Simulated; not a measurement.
# Na3SF (built on the sites of a database entry of Ag3SI): phonon inputs changed

Wanted: the effect of changed and faulty phonon settings on Na3SF (built on the sites of a database entry of Ag3SI).

Program: an electronic-structure code. Level of theory: DFT PBEsol, scalar-relativistic, plane waves, PAW. Results are calculated unless marked as measured.

The structure was built from a prototype and need not be the compound's stable phase.

**1. The starting structure**

It takes space group Pm-3m (No. 221, cubic). The conventional cell has a = 4.395 Å, b = 4.395 Å, c = 4.395 Å, α = 90.00°, β = 90.00°, γ = 90.00°. Na has 2 F at 2.20 Å and 4 S at 3.11 Å and 8 Na at 3.11 Å nearest. Nearest to S lie 12 Na at 3.11 Å. Nearest to F lie 6 Na at 2.20 Å. Farther neighbours and most contacts between anions are not listed.

**2. Modes at Γ**

The cell comes from relaxations at this level that are not shown. The zone centre comes first: it holds the modes that light can see, as far as symmetry allows. The response to a homogeneous field gives the Born charges and the dielectric tensor, and its change with displacement the Raman tensors.

File input.yaml:

```yaml
crystal:
  lattice:
    - [3.107650265, 1.7942027171, 2.5377251456]
    - [-3.107650265, 1.7942027171, 2.5377251456]
    - [0.0, -3.588405434, 2.5377251456]
  atoms:
    - { symbol: Na, position: [0.593679073, 0.5938957851, 0.0937757488] }
    - { symbol: Na, position: [0.0937757488, 0.593679073, 0.5938957851] }
    - { symbol: Na, position: [0.5938957851, 0.0937757488, 0.593679073] }
    - { symbol: S, position: [0.0937761978, 0.0937761978, 0.0937761978] }
    - { symbol: F, position: [0.5937731954, 0.5937731954, 0.5937731954] }
kpoints:
  mp_grid: { grid: [6, 6, 6] }
hamiltonian:
  xc: pbesol
scf:
  occupations: { method: fixed }
output:
  eigenvalues: true
phonons:
  method: dfpt
  dielectric: true
  rigid_motions: translations
  raman: true
```

Run with:

```sh
> dft run input.yaml --threads 8 --pin off --max-ram 14336MiB --backend cpu --events-out ev --progress --plain --runs-dir out
```

Numbers of over 12 decimals in the logs are rounded to 6 here.

What it wrote:

```text
Engine: dft, x86_64-unknown-linux-gnu
Pseudopotentials: kind: paw
Pseudopotential: Na, paw, valence charge 9, recommended cutoff 420 eV (normal), Na.paw
Pseudopotential: S, paw, valence charge 6, recommended cutoff 420 eV (normal), S.paw
Pseudopotential: F, paw, valence charge 7, recommended cutoff 420 eV (normal), F.paw
Functional definition: PBEsol
  exchange = pbesol_x
  correlation = pbesol_c
Crystal: 5 atoms, lattice volume = 84.898 Å³
Basis set: ecut = 420 eV, 1647 PW (Γ), exchange–correlation on 60×60×60 points (8 copies of the dense FFT grid, shifted against one another)
Bands: 25, of which v1, the nominal top of the filled ones, is band 20 counted from 1 (19 counted from 0)
Symmetry: 3 space group operations
k-points: 112 of 216 (irreducible under 1 space group operation, time reversal used)
Non-local potential: Na, projectors of the file, l = 0: 3, l = 1: 2, l = 2: 1
Non-local potential: S, projectors of the file, l = 0: 2, l = 1: 2, l = 2: 2
Non-local potential: F, projectors of the file, l = 0: 2, l = 1: 2, l = 2: 1
PAW form: soft (Blöchl's): semilocal exchange-correlation on the pseudo side does not see the compensation charge
PAW frozen core: Na, regenerated for the run's functional, and the local potential with it (the file was generated under x = pbe(κ = 0.804, μ = 0.219515), c = pbe(β = 0.066725))
PAW frozen core: S, regenerated for the run's functional, and the local potential with it (the file was generated under x = pbe(κ = 0.804, μ = 0.219515), c = pbe(β = 0.066725))
PAW frozen core: F, regenerated for the run's functional, and the local potential with it (the file was generated under x = pbe(κ = 0.804, μ = 0.219515), c = pbe(β = 0.066725))
PAW one-centre angular grid: Na, 110 points (default); XC on 64 Gauss nodes
PAW one-centre angular grid: S, 110 points (default); XC on 64 Gauss nodes
PAW one-centre angular grid: F, 110 points (default); XC on 64 Gauss nodes
Initial density: superposition of atomic densities (neutral atoms: chi_scale 0, normalization atom), corrected by the library's trained network
Initial wavefunctions: pseudopotential atomic-orbital guess
Functional: x = pbesol(κ = 0.804, μ = 0.123457), c = pbesol(β = 0.046)
SCF iter   1: F=—  HF=-6118.530671 eV  |F-HF|=—  |Δ(HF+E_count)|=         —  Δρ=8.76e-3  dr2=5.28e-2  ethr=1.77e-3  ⟨swp⟩=4.6  Hψ=10301  notcnv=0  defer=298
preconditioner: auto → Resta (q_TF=auto, 2.407 Å⁻¹)  ε∞=2.2  [insulator: Δε(μ)=2.435 eV  Ē_g=20.867 eV  n_scr=18 (ndim 8)  ℏωp=22.8 eV  f_vac=0.000  ε∞_Penn≈2.2]
SCF iter   2: F=—  HF=-6118.513989 eV  |F-HF|=—  |Δ(HF+E_count)|=   1.67e-2  Δρ=3.22e-3  dr2=4.45e-3  ethr=1.32e-4  ⟨swp⟩=2.0  Hψ=5820  notcnv=0  defer=323
SCF iter   3: F=—  HF=-6118.513081 eV  |F-HF|=—  |Δ(HF+E_count)|=   9.08e-4  Δρ=8.57e-4  dr2=8.16e-4  ethr=1.11e-5  ⟨swp⟩=2.0  Hψ=4818  notcnv=0  defer=324
SCF iter   4: F=—  HF=-6118.513035 eV  |F-HF|=—  |Δ(HF+E_count)|=   4.64e-5  Δρ=3.44e-4  dr2=1.24e-4  ethr=2.04e-6  ⟨swp⟩=2.0  Hψ=3428  notcnv=0  defer=330
SCF iter   5: F=—  HF=-6118.513042 eV  |F-HF|=—  |Δ(HF+E_count)|=   7.64e-6  Δρ=5.12e-5  dr2=1.92e-6  ethr=3.10e-7  ⟨swp⟩=2.0  Hψ=3472  notcnv=0  defer=112
SCF iter   6: F=—  HF=-6118.513042 eV  |F-HF|=—  |Δ(HF+E_count)|=   6.25e-8  Δρ=1.49e-5  dr2=1.68e-7  ethr=4.80e-9  ⟨swp⟩=2.3  Hψ=4524  notcnv=0  defer=112
SCF iter   7: F=—  HF=-6118.513043 eV  |F-HF|=—  |Δ(HF+E_count)|=   7.93e-8  Δρ=2.03e-6  dr2=2.45e-9  ethr=4.19e-10  ⟨swp⟩=3.0  Hψ=4928  notcnv=0  defer=112
SCF iter   8: F=-6118.513043 eV  HF=-6118.513043 eV  |F-HF|=6.09e-11  |Δ(HF+E_count)|=   3.82e-9  Δρ=3.08e-7  dr2=5.94e-11  ethr=1.00e-12  ⟨swp⟩=9.3  Hψ=17305  notcnv=0
SCF 1 converged in 8 iterations: F = -6118.513043 eV  dr2 = 5.94e-11
  greatest PAW one-centre occupation: 0.999 electrons in one spin orbital (limit 2), on the Na atom at site 2 (counted from 0), in its partial waves of l = 0
DFPT response loops at Γ: preconditioner auto → none (the input reference at scf.mixing.eps_inf says where Resta's filter doesn't serve); β = 0.50; Broyden in place of MSR1
── the response to a field inside a basis, on 8×8×8 k-points: an SCF that follows is theirs, and a resumed run solves both again ──
Bands: 21, of which v1, the nominal top of the filled ones, is band 20 counted from 1 (19 counted from 0)
k-points: 88
Initial density: handed on by an earlier stage of this run
Initial wavefunctions: pseudopotential atomic-orbital guess (no wavefunctions were taken with the density)
Eigensolver: Dense (88 Hₖ)
SCF iter   1: F=—  HF=-6118.508562 eV  |F-HF|=—  |Δ(HF+E_count)|=         —  Δρ=3.36e-4  dr2=1.71e-5  ethr=1.00e-1
preconditioner: auto → Resta (q_TF=auto, 2.407 Å⁻¹)  ε∞=2.4  [insulator: Δε(μ)=2.648 eV  Ē_g=18.989 eV  n_scr=18 (ndim 8)  ℏωp=22.8 eV  f_vac=0.000  ε∞_Penn≈2.4]
SCF iter   2: F=—  HF=-6118.508561 eV  |F-HF|=—  |Δ(HF+E_count)|=   1.18e-6  Δρ=1.32e-4  dr2=4.84e-6  ethr=4.28e-8
SCF iter   3: F=—  HF=-6118.508561 eV  |F-HF|=—  |Δ(HF+E_count)|=   3.27e-7  Δρ=6.58e-5  dr2=6.18e-7  ethr=1.21e-8
SCF iter   4: F=—  HF=-6118.508561 eV  |F-HF|=—  |Δ(HF+E_count)|=   1.72e-7  Δρ=1.52e-6  dr2=1.02e-9  ethr=1.55e-9
SCF iter   5: F=-6118.508561 eV  HF=-6118.508561 eV  |F-HF|=4.55e-12  |Δ(HF+E_count)|=  8.10e-10  Δρ=2.59e-7  dr2=5.34e-11  ethr=2.56e-12
SCF 1 converged in 5 iterations: F = -6118.508561 eV  dr2 = 5.34e-11
DFPT response loops at Γ: mixed as the last ones told, above
DFPT response loops at Γ: mixed as the last ones told, above
WARN: field response: ε∞ stands inside a basis, on 8×8×8 points; the force constants stand on the 6×6×6 k-mesh, whose period is 13.18 times the interband length at k = (0.0000, 0.0000, 0.0000), direct gap 2.586 eV, under 14: take them and everything formed from them as unconverged, and compare with a denser kpoints.mp_grid
SCF converged after 8 iterations
Free energy (F): -6118.513043 eV
Harris-Foulkes:  -6118.513043 eV  (|F-HF|=6.09e-11)
Internal energy: -6118.513043 eV  (E = F + TS)
E sigma→0 (E₀):  -6118.513043 eV
Fermi energy:    3.686549 eV
--- Per-component energies (eV) ---
  E_band       = -659.840608
  E_kinetic    = 677.839328
  E_local      = -4639.136553  (includes V_loc(G=0)·N_el)
  E_nonlocal   = 450.276066
  E_hartree    = 1689.506253
  E_xc         = -291.916669
  E_vxc        = -340.398981  (∫ρ·V_xc dr)
  E_paw        = -1538.122908  (= ΣΔE_a)
  E_vpaw       = -187.434796  (= ΣTr[D̂ρ^β])
  E_aug_tail   = 0.001769  (compensation charges beyond the density's cutoff)
  E_ewald      = -2467.228801
  E_core_change = 0.268473  (= ΣΔE_core)
  E_smearing   = -0.000000  (= −TS)
  E_closure    = 0.000000  (closes the sum)
  Σ components = -6118.513043   (vs F -6118.513043, Δ=0.00e0)
--- Band table (eV; the first three rows and the last of 112) ---
  k-point 0: bands = [... 16 lower, -0.9225, 3.5469, 3.5469, 3.5470, 6.1327, 9.1666, 9.1666, 13.2829, ... 1 higher]
  k-point 1: bands = [... 16 lower, -0.9196, 2.9954, 3.5508, 3.5509, 6.6893, 9.3151, 9.6766, 12.5841, ... 1 higher]
  k-point 2: bands = [... 16 lower, -0.9130, 2.2270, 3.5588, 3.5589, 7.5847, 9.6653, 10.3374, 11.8647, ... 1 higher]
  k-point 111: bands = [... 16 lower, -1.2144, 2.5763, 2.5766, 2.5766, 9.3670, 9.3682, 9.3682, 11.9365, ... 1 higher]
--- Phonons (Γ-DFPT): 7 representative perturbations + reference, on 112 of 216 k-points (Σ response iterations 22) ---
  k mesh reduced under 1 symmetry operation, with k and −k counted as one. Each operation leaves every solved perturbation unchanged. A smaller set is not considered because the run solves the response to a homogeneous field
  ASR residual: 4.796e-3 → 0.000e0 eV/Å²; symmetrization residual: 3.520e-6 eV/Å²
  ASR residual per site (eV/Å²): 4.09e-3 3.06e-3 3.06e-3 1.55e-4 4.80e-3
  Γ frequencies (cm⁻¹): 0.00 0.00 0.00 82.38 82.40 82.40 109.00 109.10 109.10 203.38 203.38 203.40 363.16 363.16 363.18
  ε∞ (high-frequency dielectric tensor):
        3.395520    -0.000000     0.000000
       -0.000000     3.395520     0.000000
        0.000000     0.000000     3.395794
  ε⁰ (static dielectric tensor: ions relaxed, cell fixed):
       16.908039     0.000000     0.000000
        0.000000    16.908039     0.000000
        0.000000     0.000000    16.948810
  ε⁰ − ε∞ (ionic part):
       13.512519     0.000000     0.000000
        0.000000    13.512519     0.000000
        0.000000     0.000000    13.553016
  softest optical mode at Γ: 82.38 cm⁻¹; the repairs (sum rule, projections) moved no ω² at Γ by more than (8.57 cm⁻¹)²
  Born effective charges Z* (e; rows j = field, columns β = displacement):
    site 0:
         1.21808   -0.00004   -0.00001
         0.00002    0.95500    0.18592
         0.00000    0.18595    1.08719
    site 1:
         1.02076   -0.11395   -0.16100
        -0.11388    1.15232   -0.09297
        -0.16104   -0.09297    1.08719
    site 2:
         1.02078    0.11389    0.16102
         0.11396    1.15231   -0.09295
         0.16103   -0.09297    1.08719
    site 3:
        -1.96961    0.00011   -0.00000
        -0.00011   -1.96961   -0.00000
         0.00000   -0.00000   -1.97148
    site 4:
        -1.29002   -0.00001    0.00000
         0.00001   -1.29002   -0.00000
        -0.00000   -0.00000   -1.29007
  Z* charge neutrality: 1.851e-3 e pre-enforcement
  solved inside a basis spanned on kpoints, on 8×8×8 k-points transformed towards the longest dipole: ε∞ is read to err by 8.7e-3, Z* by 1.1e-2 e (field_mesh: kpoints solves on kpoints); Z* is corrected for what the basis lacks
  Raman tensors (in the event stream and the table raman_tensors.tsv): an entry may err by 3.2e-3 Å², one of the second-order susceptibility by 6.0e-3 pm/V (basis, points and sum rule); their sum over the sites missed zero by 1.060e-3 Å² ahead of its enforcement
  optical modes at Γ without the LO–TO term, one row a degenerate level:
      ω (cm⁻¹)  modes    IR ((D/Å)²/amu)  static Raman (Å⁴/amu)  depolarisation
         82.38      1             0.0000                 0.0000               —
         82.40      2             0.0000                 0.0000               —
        109.00      1             6.1154                 0.0000               —
        109.10      2            12.2152                 0.0000               —
        203.38      2             0.8187                 0.0000               —
        203.40      1             0.4098                 0.0000               —
        363.16      2             3.9077                 0.0000               —
        363.18      1             1.9552                 0.0000               —
  optical modes at Γ + LO–TO along q̂ = [1.0000, 0.0000, 0.0000]:
      ω (cm⁻¹)  modes    IR ((D/Å)²/amu)  static Raman (Å⁴/amu)  depolarisation
         82.38      1             0.0000                 0.0000               —
         82.40      1             0.0000                 0.0000               —
         82.40      1             0.0000                 0.0000               —
        109.00      1             6.1154                 0.0000               —
        109.10      1             6.1076                 0.0000               —
        191.82      1             0.6150                 0.0000               —
        203.38      1             0.4093                 0.0000               —
        203.40      1             0.4098                 0.0000               —
        238.90      1             3.6525                 0.0000               —
        363.16      1             1.9538                 0.0000               —
        363.18      1             1.9552                 0.0000               —
        392.37      1             4.2033                 0.0000               —
  optical modes at Γ + LO–TO along q̂ = [0.0000, 1.0000, 0.0000]:
      ω (cm⁻¹)  modes    IR ((D/Å)²/amu)  static Raman (Å⁴/amu)  depolarisation
         82.38      1             0.0000                 0.0000               —
         82.40      1             0.0000                 0.0000               —
         82.40      1             0.0000                 0.0000               —
        109.00      1             6.1154                 0.0000               —
        109.10      1             6.1076                 0.0000               —
        191.82      1             0.6150                 0.0000               —
        203.38      1             0.4093                 0.0000               —
        203.40      1             0.4098                 0.0000               —
        238.90      1             3.6525                 0.0000               —
        363.16      1             1.9538                 0.0000               —
        363.18      1             1.9552                 0.0000               —
        392.37      1             4.2033                 0.0000               —
  optical modes at Γ + LO–TO along q̂ = [0.0000, 0.0000, 1.0000]:
      ω (cm⁻¹)  modes    IR ((D/Å)²/amu)  static Raman (Å⁴/amu)  depolarisation
         82.38      1             0.0000                 0.0000               —
         82.40      2             0.0000                 0.0000               —
        109.10      2            12.2152                 0.0000               —
        191.83      1             0.6155                 0.0000               —
        203.38      2             0.8187                 0.0000               —
        238.95      1             3.6558                 0.0000               —
        363.16      2             3.9077                 0.0000               —
        392.42      1             4.2092                 0.0000               —
```

The job ended after 77 s (8 threads of Intel Xeon 6975P-C (Granite Rapids), shared host; peak memory 2.2 GiB).

This step gave:

```yaml
gap_on_the_k_mesh: 2.446 eV
volume_per_atom: 16.98 Å³
sum_rule_residual_before_enforcement: 0.004796 eV/Å²
miss_of_the_charge_sum_rule: 0.001851 e
estimated_error_of_the_dielectric_tensor: 0.008654
estimated_error_of_the_born_charges: 0.01146 e
point_group: 3
highest_optical_mode_at_the_zone_centre_no_lo_to_term: 363.2 cm⁻¹
lowest_optical_zone_centre_mode: 82.38 cm⁻¹
mean_high_frequency_dielectric_constant: 3.396
largest_born_charge_third_of_the_trace: -1.970 e
mean_static_dielectric_constant: 16.92
top_of_the_zone_centre_spectrum_with_the_field: 392.4 cm⁻¹
```

Without the LO-TO term. Patterns of degenerate modes are one choice out of their space. Modes at Γ, with each element's share of the kinetic energy:

```
mode  frequency (cm⁻¹)  Na %  S %  F %
   1               0.0    57   27   16
   2               0.0    57   27   16
   3               0.0    57   27   16
   4              82.4   100    0    0
   5              82.4   100    0    0
   6              82.4   100    0    0
   7             109.0    39   61    0
   8             109.1    39   61    0
   9             109.1    39   61    0
  10             203.4    52   12   36
  11             203.4    52   12   36
  12             203.4    52   12   36
  13             363.2    51    0   49
  14             363.2    51    0   49
  15             363.2    51    0   49
```

Displacements in mode 5 (82.4 cm⁻¹), the largest set to 1:
```
Na1 -0.80 -0.03 -0.04
Na2  0.38  0.71 -0.96
Na3  0.42 -0.68  1.00
S4   0.00  0.00  0.00
F5   0.00  0.00  0.00
```

Displacements in mode 10 (203.4 cm⁻¹), the largest set to 1:
```
Na1  0.11  0.38 -0.63
Na2  0.35 -0.38  0.19
Na3 -0.42 -0.20  0.44
S4   0.10 -0.45  0.00
F5  -0.22  1.00  0.00
```

Before it was imposed, the acoustic sum rule was missed by 0.0048 eV/Å² and the charge sum rule by 0.0019 e. Small misses are needed for a sound result but don't prove that mesh and cutoff are converged. The lowest optical mode is real, 82.4 cm⁻¹.

The log warns of the k mesh: “the force constants stand on the 6×6×6 k-mesh, whose period is 13.18 times the interband length at k = (0.0000, 0.0000, 0.0000), direct gap 2.586 eV, under 14: take them and everything formed from them as unconverged”.

[end of part 1 of 2]

[Logs are printed without paths, hosts, clocks, repeated set-up lines and the standing remarks that a program may print on its own settings, such as how far it seeks lower states.]

[Hosts, paths, dates, database ids (printed as entryN), source tags and the programs' standing remarks are cut or masked in the printed files.]
